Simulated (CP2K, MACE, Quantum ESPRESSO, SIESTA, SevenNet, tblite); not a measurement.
**How strongly do the parts of twisted 1T-SnS2/1T-ZrS2 bilayer, 38.21° (42 atoms) bind? Programs compared**

Aim: the interaction energy between the parts of twisted 1T-SnS2/1T-ZrS2 bilayer, 38.21° (42 atoms) at a plane-wave level, and what other programs and methods make of it.

The results are calculated values.

## 1. The cell

The cell holds 42 atoms (7 Sn, 28 S and 7 Zr), with edges of 9.67, 9.67 and 25.17 Å. Recipe: 1T-SnS2 (a = 3.65 Å) under 1T-ZrS2 (a = 3.66 Å), bilayer, commensurate cell of 7 unit cells a layer, twist 38.21 deg, both strained to the mean lattice constant; facing planes 3.29 Å apart; 16 Å of vacuum; layers as built, displaced by a Gaussian of 0.01 Å. Regions: layer 1, 21 atoms; layer 2, 21 atoms.

## 2. The reference input

Quantum ESPRESSO 7.5: Kohn-Sham DFT, PBE+D3(BJ), SSSP efficiency 1.3.0 pseudopotentials, plane waves. Its input, pw.in, for the unchanged cell:

```
&control
  calculation = 'scf'
  pseudo_dir = './pseudo'
  outdir = './tmp'
  disk_io = 'none'
  tprnfor = .true.
/
&system
  ibrav = 0
  nat = 42
  ntyp = 3
  ecutwfc = 60
  ecutrho = 480
  nosym = .true.
  occupations = 'smearing'
  smearing = 'fd'
  degauss = 0.003675
  vdw_corr = 'dft-d3'
  dftd3_version = 4
  dftd3_threebody = .false.
/
&electrons
  conv_thr = 2.1e-07
  electron_maxstep = 100
  mixing_beta = 0.4
  mixing_mode = 'local-TF'
  diagonalization = 'david'
/
ATOMIC_SPECIES
Sn 118.710 Sn.upf
S 32.060 S.upf
Zr 91.224 Zr.upf
CELL_PARAMETERS angstrom
9.67020 0.00000 0.00000
-4.83510 8.37464 0.00000
0.00000 0.00000 25.17000
ATOMIC_POSITIONS crystal
Sn 0.00010 0.99849 0.37653
S 0.18874 0.23723 0.43555
S 0.23847 0.04808 0.31778
Sn 0.14204 0.42629 0.37645
[... 36 atom lines left out ...]
S 0.59556 0.05151 0.68242
S 0.64291 0.28822 0.56677
K_POINTS gamma
```

```console
$ OMP_NUM_THREADS=1 pw.x -in pw.in > output.txt
```

Run time: 41 min. Hardware: 1 MPI rank of Arm Neoverse V1, shared host; peak memory 6.2 GiB.

It converged with an r.m.s. force component of 0.12 eV/Å.

## 3. Levels of theory

The levels share the cells and solve them as single points, though not every level runs every cell. CPU time is summed over a level's finished runs, on a host shared with the other runs, so it is rough; the force column is the median over cells of the r.m.s. difference of force components from the reference.

```
                       level                      basis or training data  k-points  runs finished  CPU time  peak memory (GiB)  force difference (meV/Å)
              QE, PBE+D3(BJ)     plane waves, SSSP efficiency, 60/480 Ry         Γ         3 of 3    67 min                6.2                 reference
CP2K double zeta, PBE+D3(BJ)        DZVP-UZH, GTH-PBE potentials, 600 Ry         Γ         2 of 2         -                  -                       106
             tblite GFN1-xTB  tight binding with its own dispersion term         Γ         3 of 3         -                  -                       396
           MACE MP-0b2 small          trained on PBE(+U) plane-wave data         -         3 of 3         -                  -                        76
                  SevenNet 0          trained on PBE(+U) plane-wave data         -         3 of 3         -                  -                        75
```

The reference's own r.m.s. force component runs from 111 to 128 meV/Å over these cells.

## 4. Interaction energy

Whole cell less its two parts, each frozen at its place in the whole and solved in the same cell at the same level, so that each level's energy zero cancels. The face is 80.98 Å²; the nearest atoms of the two parts stand 3.32 Å apart.

| level | interaction (eV) | per area (meV/Å²) | with counterpoise (meV/Å²) | pairwise dispersion term (meV/Å²) | the rest (meV/Å²) | net force on the upper part, outwards (eV/Å) |
| --- | --- | --- | --- | --- | --- | --- |
| QE, PBE+D3(BJ) | -1.425 | -17.6 | - | -19.2 | 1.6 | -0.33 |
| tblite GFN1-xTB | -1.302 | -16.1 | - | - | - | -1.41 |
| MACE MP-0b2 small | 0.014 | 0.2 | - | - | - | 0.41 |
| SevenNet 0 | 0.236 | 2.9 | - | - | - | 0.76 |

The rest is the uncorrected interaction less the dispersion term. Worked for the reference: -34222.5195 eV for the whole, less -20149.7673 and -14071.3270 eV for the parts, leaves -1.4252 eV; over 80.98 Å² that is -17.6 meV/Å², or -0.28 J/m².

## 5. Findings

With plane waves (PBE+D3(BJ)) the parts bind by 17.6 meV/Å² at this geometry: the dispersion term gives -19.2 and the rest 1.6 meV/Å². The reference's net force on the upper part is 0.33 eV/Å towards the lower one, so its minimum lies at another spacing. The net force on the upper part has the other sign in MACE MP-0b2 small and SevenNet 0.

The learned potentials give 0.2 (MACE MP-0b2 small) and 2.9 (SevenNet 0) meV/Å². They carry no dispersion term, so the fair yardstick is the reference without it, 1.6 meV/Å². tblite GFN1-xTB gives -16.1 meV/Å², 0.91 times the reference.

Caveats: The parts are frozen, so their deformation isn't counted. The parts also feel their periodic images across the vacuum, and no dipole correction is made. No level relaxed the geometry, so these aren't equilibrium binding energies. The reference samples only Γ, in a cell whose shortest periodic width is 8 Å. The reference isn't exact: its cutoffs and mesh weren't converged further here. The learned potentials mimic data converged in k, so the sampling error of the reference's coarse mesh counts against them here, while programs on the same mesh share it. Spin–orbit coupling is left out. Where levels are smeared, the DFT runs use Fermi–Dirac occupations at 580 K (0.05 eV), and energies are free energies.

[Logs are printed without paths, hosts, clocks, repeated set-up lines and the standing remarks that a program may print on its own settings, such as how far it seeks lower states.]

[Hosts, paths, dates, database ids (printed as entryN), source tags and the programs' standing remarks are cut or masked in the printed files.]
